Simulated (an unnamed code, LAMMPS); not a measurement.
# Hybrid functionals on liquid (K,Li)2CO3 at 1100 K (180 atoms), part 2 of 2

Wanted: a ladder of functionals for liquid (K,Li)2CO3 at 1100 K (180 atoms) at one geometry.

unnamed code; Kohn-Sham DFT, PBE, PAW (set soft_2), plane waves.

The cell: 30 C, 90 O, 23 K and 37 Li. The network of bonds at the start is that of the classical potential that made the cell. The Brillouin zone is sampled at Γ only, in a cell whose shortest periodic width is 14 Å.

So far. Step 10 (Functional B3LYP): Forces differ from the reference by 325 meV/Å r.m.s., 13 % of their size; the pressure by -1.9 GPa and the gap by +1.9 eV. It took 71 s and 20 cycles; the reference's time can't be set against it, since the two runs asked for unlike analyses. Step 11 (Other settings): Forces differ from the reference by 0.01 meV/Å r.m.s., 4.0e-4 % of their size.

## 13. What the reference run shows

The comparisons rest on this run, so its electronic structure is set out here.

Length of the force by element:

| element | coordination | atoms | mean length of the force (eV/Å) | spread | least | most |
| --- | --- | --- | --- | --- | --- | --- |
| C | all | 30 | 4.99 | 2.38 | 1.39 | 11.7 |
| K | all | 23 | 0.676 | 0.389 | 0.142 | 1.48 |
| Li | all | 37 | 0.683 | 0.301 | 0.206 | 1.36 |
| O | all | 90 | 4.25 | 2.95 | 0.774 | 14.2 |

Löwdin charges by element (they lack the spilled electrons, 0.051 e an atom on average):

| element | coordination | atoms | mean charge (e) | spread | least | most |
| --- | --- | --- | --- | --- | --- | --- |
| C | all | 30 | 0.646 | 0.0271 | 0.584 | 0.697 |
| K | all | 23 | 0.850 | 0.015 | 0.828 | 0.882 |
| Li | all | 37 | 0.775 | 0.0119 | 0.756 | 0.802 |
| O | all | 90 | -0.649 | 0.0484 | -0.754 | -0.538 |

States in the cell by windows of 1 eV, zero at the Fermi level; the larger projections on atomic orbitals stand beside the total:

| from (eV) | to (eV) | total | O p | C p | O s |
| --- | --- | --- | --- | --- | --- |
| -10 | -9 | 7.1 | 3.9 | 0.1 | 1.9 |
| -9 | -8 | 45.4 | 25.7 | 1.6 | 11.8 |
| -8 | -7 | 87.2 | 54.4 | 17.6 | 11.1 |
| -7 | -6 | 94.1 | 59.9 | 20.1 | 11.1 |
| -6 | -5 | 6.2 | 4.0 | 1.2 | 0.8 |
| -5 | -4 | 4.1 | 3.8 | 0.0 | 0.0 |
| -4 | -3 | 88.4 | 83.9 | 0.3 | 0.3 |
| -3 | -2 | 121.2 | 116.5 | 0.4 | 0.3 |
| -2 | -1 | 53.1 | 51.6 | 0.1 | 0.1 |
| -1 | 0 | 32.5 | 31.8 | 0.0 | 0.1 |
| 0 | 1 | 0.7 | 0.7 | 0.0 | 0.0 |
| 1 | 2 | 1.5 | 0.1 | 0.1 | 0.2 |
| 2 | 3 | 12.0 | 2.0 | 1.9 | 0.7 |
| 3 | 4 | 28.7 | 5.4 | 5.3 | 1.3 |
| 4 | 5 | 57.2 | 10.7 | 11.5 | 1.5 |

The curve was stored every 0.100 eV, coarse against its broadening of 0.08 eV, so these counts are rough.

With fixed occupations the program's Fermi level is the highest filled level; weight inside the gap is the broadening of levels at its edges.

Between -26 and -10 eV lie 318 more states.

The stored curve holds about 858 of the 978 electrons; the rest, give or take the few that broadening carries across the Fermi level, lie in deeper levels below its range.

The levels nearest the highest filled one (over half full), pooled over k-points and spins:

| level less the highest filled one (eV) | occupation |
| --- | --- |
| -0.472 | 2 |
| -0.461 | 2 |
| -0.451 | 2 |
| -0.121 | 2 |
| -0.0954 | 2 |
| 0 | 2 |
| 1.99 | 0 |
| 2.51 | 0 |
| 2.57 | 0 |
| 2.66 | 0 |
| 2.77 | 0 |
| 2.91 | 0 |

Electrostatic potential energy in the bc plane at fractional x = 0.050, with atoms of O and C and K and Li within 0.2 Å of it. With pseudopotentials it is smooth inside the atoms' cores, unlike the true potential.

Ten even steps from '0' (-34 eV) to '9' (8 eV), each cell a mean:
```
999999999999852368998411589999999999999
999999997314887789998877899999999999999
999999996001799999999999999999999999999
888889997302689999999999999999999999999
522378987100489999999999988888999999998
100048898744688889999999988778999999987
411268999998898888999999998889999999987
877889999999998889999999999999999999999
999999999999988889999999999999999999999
964589999999988899999999977899999999899
710069998899999999999999831499999975468
964589854589999999999999986899999862148
999998620279999878899999999988999987689
999998865789987201689999999988899866899
999998888999755000478999999998899733899
999887888999988766768999999999999988999
998632257899999999999888999999999999999
987400016889999999998645899999999999999
988621147889999999988645799999998888899
888877788899999999999888999999987522478
899998899999999999999999999999986100058
999999999999999999999999999999987411368
999999999999998899999888999999998877889
999999999999864578998533789999999999999
```
Columns run along b (13.8 Å; values clipped at the 3rd and 97th percentile), rows up along c (13.8 Å). Atoms in or near the plane, at fractional coordinates: O at (0.06, 0.56), C at (0.27, 0.81), O at (0.26, 0.90), C at (0.42, 0.40), K at (0.14, 0.26), K at (0.05, 0.76), Li at (0.92, 0.52), Li at (0.21, 0.48), Li at (0.58, 0.98).

Valence density in the bc plane at fractional x = 0.050, with atoms of O and C and K and Li within 0.2 Å of it. It is the smooth field of the valence electrons, not physical close to the nuclei.

Ten steps, logarithmic in the rise over the least value, from '0' (0.0 e/Å³) to '9' (5.8 e/Å³), each cell a mean:
```
100000012343258720111699400000000011222
100000136897522100111132000000111112333
100000136998531000010000000000111112222
223210125787531000000000000110011000111
577642124677642000000000012331000000012
799863113567642100000000123442100000014
688752001245532100000000012321000000013
234320000112211000000000000100000000001
123321000000000001111000122210000000001
467752100000000000111012456531000000012
689963110000000111100013588742111126743
467742146400011333210012456542111149972
122211289821123455421001122322111234421
000000134323455676532100001111113566421
000000000124676777665310000000024687531
000123221113454455665310000000012455321
002467753101121112333211000000000111111
113689974100000000011465111000000001111
002578863100000000000465111000000123211
000134321000000000001111111000013577641
000000000000001001233211222100025799852
000000000000122112354321222110014688741
000000000001122212344321111100001233310
000000000011136521122577200000000000100
```
Columns run along b (13.8 Å), rows up along c (13.8 Å). Atoms in or near the plane, at fractional coordinates: O at (0.06, 0.56), C at (0.27, 0.81), O at (0.26, 0.90), C at (0.42, 0.40), K at (0.14, 0.26), K at (0.05, 0.76), Li at (0.92, 0.52), Li at (0.21, 0.48), Li at (0.58, 0.98).

Mean Löwdin charges: C +0.65, K +0.85, Li +0.78, O -0.65 e (they miss 0.94 % of the electrons, so they add up to more than the cell's charge).

## 14. Local order

These statistics describe the geometry on which the runs were made.

Density 1.85 g/cm³, 14.74 Å³ an atom.

g(r), total and by pair (bins of 0.2 Å):

| r (Å) | total | O-O | O-Li | O-C | O-K | Li-Li | Li-C |
| --- | --- | --- | --- | --- | --- | --- | --- |
| 1.10 | 0.53 | 0.00 | 0.00 | 3.14 | 0.00 | 0.00 | 0.00 |
| 1.30 | 3.11 | 0.00 | 0.00 | 18.65 | 0.00 | 0.00 | 0.00 |
| 1.50 | 0.03 | 0.00 | 0.00 | 0.19 | 0.00 | 0.00 | 0.00 |
| 1.70 | 0.00 | 0.00 | 0.00 | 0.00 | 0.00 | 0.00 | 0.00 |
| 1.90 | 0.61 | 0.20 | 2.74 | 0.00 | 0.00 | 0.00 | 0.00 |
| 2.10 | 1.73 | 2.65 | 5.13 | 0.00 | 0.00 | 0.00 | 0.21 |
| 2.30 | 1.15 | 2.04 | 1.94 | 0.00 | 0.00 | 0.00 | 3.55 |
| 2.50 | 0.61 | 0.04 | 1.10 | 0.00 | 1.21 | 0.26 | 3.07 |
| 2.70 | 0.71 | 0.35 | 0.87 | 0.00 | 1.61 | 1.03 | 2.61 |
| 2.90 | 0.89 | 0.55 | 0.61 | 0.19 | 2.40 | 2.40 | 1.49 |
| 3.10 | 0.97 | 0.81 | 0.73 | 0.31 | 1.58 | 1.31 | 2.58 |
| 3.30 | 1.00 | 1.17 | 0.57 | 0.52 | 1.28 | 1.40 | 1.57 |
| 3.50 | 0.93 | 0.86 | 0.81 | 0.67 | 1.17 | 1.40 | 0.55 |
| 3.70 | 1.12 | 1.07 | 1.33 | 1.19 | 0.74 | 0.92 | 0.28 |
| 3.90 | 1.24 | 1.35 | 1.04 | 1.79 | 0.91 | 1.21 | 0.37 |
| 4.10 | 1.03 | 0.98 | 0.98 | 1.21 | 1.06 | 1.18 | 0.29 |
| 4.30 | 0.91 | 0.63 | 0.81 | 1.52 | 0.99 | 0.50 | 0.26 |
| 4.50 | 0.97 | 0.95 | 0.75 | 1.06 | 0.93 | 1.45 | 0.42 |
| 4.70 | 1.04 | 1.06 | 0.76 | 1.07 | 1.62 | 0.64 | 0.73 |
| 4.90 | 1.04 | 1.27 | 0.73 | 1.16 | 1.02 | 0.84 | 1.10 |
| 5.10 | 0.96 | 1.19 | 1.06 | 0.78 | 0.62 | 0.77 | 0.92 |
| 5.30 | 0.96 | 0.91 | 1.06 | 0.93 | 1.02 | 1.10 | 0.95 |
| 5.50 | 0.98 | 1.11 | 0.94 | 1.03 | 0.96 | 0.72 | 1.07 |
| 5.70 | 0.95 | 1.01 | 1.00 | 1.01 | 0.68 | 0.95 | 1.19 |
| 5.90 | 1.03 | 0.95 | 0.97 | 1.16 | 0.97 | 1.32 | 1.28 |
| 6.10 | 0.93 | 0.82 | 1.11 | 0.95 | 0.73 | 1.07 | 1.15 |
| 6.30 | 1.06 | 1.00 | 1.13 | 1.03 | 1.26 | 0.69 | 1.06 |
| 6.50 | 1.07 | 1.02 | 1.07 | 1.03 | 1.00 | 1.02 | 1.18 |

A closer look about O28, which bears the longest force: 12 atoms, nearest first, numbered in the order of the input, with positions taken from that point.

| atom | x | y | z | distance (Å) | Löwdin charge (e) | Fx | Fy | Fz (eV/Å) |
| --- | --- | --- | --- | --- | --- | --- | --- | --- |
| O28 | 0.00 | 0.00 | 0.00 | 0.00 | -0.57 | 10.09 | -4.14 | 9.02 |
| C25 | -0.74 | 0.51 | -0.70 | 1.14 | 0.67 | -4.93 | 2.20 | -10.44 |
| Li163 | 0.28 | -1.80 | -0.83 | 2.01 | 0.78 | 0.01 | -0.32 | -0.83 |
| O26 | -1.93 | 0.26 | -0.66 | 2.05 | -0.61 | -7.53 | -0.18 | 2.23 |
| O27 | -0.42 | 0.93 | -1.92 | 2.17 | -0.74 | 2.68 | 2.35 | -0.64 |
| Li180 | 1.66 | 0.76 | -1.24 | 2.21 | 0.78 | -0.20 | -0.09 | -0.07 |
| Li171 | -1.56 | -0.85 | 1.65 | 2.42 | 0.76 | 0.38 | 0.05 | -0.61 |
| K135 | 0.83 | 1.78 | 2.17 | 2.93 | 0.86 | -0.11 | 0.18 | -0.07 |
| O14 | 1.86 | -1.20 | -1.98 | 2.97 | -0.64 | -3.22 | -6.47 | 6.39 |
| O35 | -0.61 | -3.13 | 0.55 | 3.23 | -0.61 | 2.19 | 1.11 | -1.03 |
| O2 | 0.07 | -0.44 | 3.30 | 3.33 | -0.72 | 1.11 | -1.06 | -1.49 |
| Li159 | -2.03 | 1.96 | -1.89 | 3.39 | 0.77 | -0.38 | -0.24 | 0.28 |

## 15. Summary of results

```
free energy per atom                             : -564.4534 eV/atom
pressure                                         : 5.39 GPa
r.m.s. force component                           : 2.494 eV/Å
gap (highest filled to lowest empty level) : 1.988 eV
wall time of the 9 DFT runs                      : 4.5 min
```

In words: In order of size, the gap is 1.81 eV (LDA), 1.99 eV (PBE), 2.00 eV (PBEsol), 2.48 eV (r2SCAN), 3.56 eV (HSE06), 3.84 eV (B3LYP) and 4.33 eV (PBE0). Among the changes of functional, dispersion, potentials or spin set against this reference that can be judged, functional PBE0 moves the forces most, by 423 meV/Å r.m.s. (17 %). Left aside here: functional HSE06, support functions (427 meV/Å). The gap changes by +1.57 eV with HSE06.

The highest filled and lowest empty levels differ by 1.99 eV (at Γ alone); a semilocal functional tends to put such gaps too low. In a disordered cell it changes from sample to sample and from frame to frame.

**Limits.** The force components of 2.5 eV/Å r.m.s. come partly from thermal motion and partly from the difference between the classical potential and DFT. The pressure of 5.4 GPa is that of one thermal frame, in which the classical model's bond lengths enter as well as the volume, without the kinetic term.

Measured cost of this study's runs, whether or not they are used above (K23Li37C30O90, 180 atoms), on shared hosts:

| program | run | level | k-mesh | cutoff | hardware | runs | wall time |
| --- | --- | --- | --- | --- | --- | --- | --- |
| unnamed code | SCF and DOS | PBE | 1×1×1 | 420 eV | 1 × NVIDIA H100 80GB HBM3 with 10 threads of AMD EPYC 7R13 (Zen 3) | 2 | 4.6 to 4.7 s each |
| unnamed code | SCF and DOS | HSE06 | 1×1×1 | 420 eV | 1 × NVIDIA H100 80GB HBM3 with 10 threads of AMD EPYC 7R13 (Zen 3) | 1 | 69 s |
| unnamed code | SCF and DOS | r2SCAN | 1×1×1 | 500 eV | 1 × NVIDIA H100 80GB HBM3 with 10 threads of AMD EPYC 7R13 (Zen 3) | 1 | 5.8 s |
| unnamed code | SCF and DOS | LDA | 1×1×1 | 420 eV | 1 × NVIDIA H100 80GB HBM3 with 10 threads of AMD EPYC 7R13 (Zen 3) | 1 | 4.4 s |
| unnamed code | SCF and DOS | HSE06, medium-accuracy support functions | 1×1×1 | 464 eV | 1 × NVIDIA H100 80GB HBM3 with 10 threads of AMD EPYC 7R13 (Zen 3) | 1 | 28 s |
| unnamed code | SCF and DOS | PBE0 | 1×1×1 | 420 eV | 1 × NVIDIA H100 80GB HBM3 with 10 threads of AMD EPYC 7R13 (Zen 3) | 1 | 77 s |
| unnamed code | SCF and DOS | PBEsol | 1×1×1 | 420 eV | 1 × NVIDIA H100 80GB HBM3 with 10 threads of AMD EPYC 7R13 (Zen 3) | 1 | 4.1 s |
| unnamed code | SCF and DOS | B3LYP | 1×1×1 | 420 eV | 1 × NVIDIA H100 80GB HBM3 with 10 threads of AMD EPYC 7R13 (Zen 3) | 1 | 71 s |

[Logs are printed without paths, hosts, clocks, repeated set-up lines and the standing remarks that a program may print on its own settings, such as how far it seeks lower states.]

[Hosts, paths, dates, database ids (printed as entryN), source tags and the programs' standing remarks are cut or masked in the printed files.]
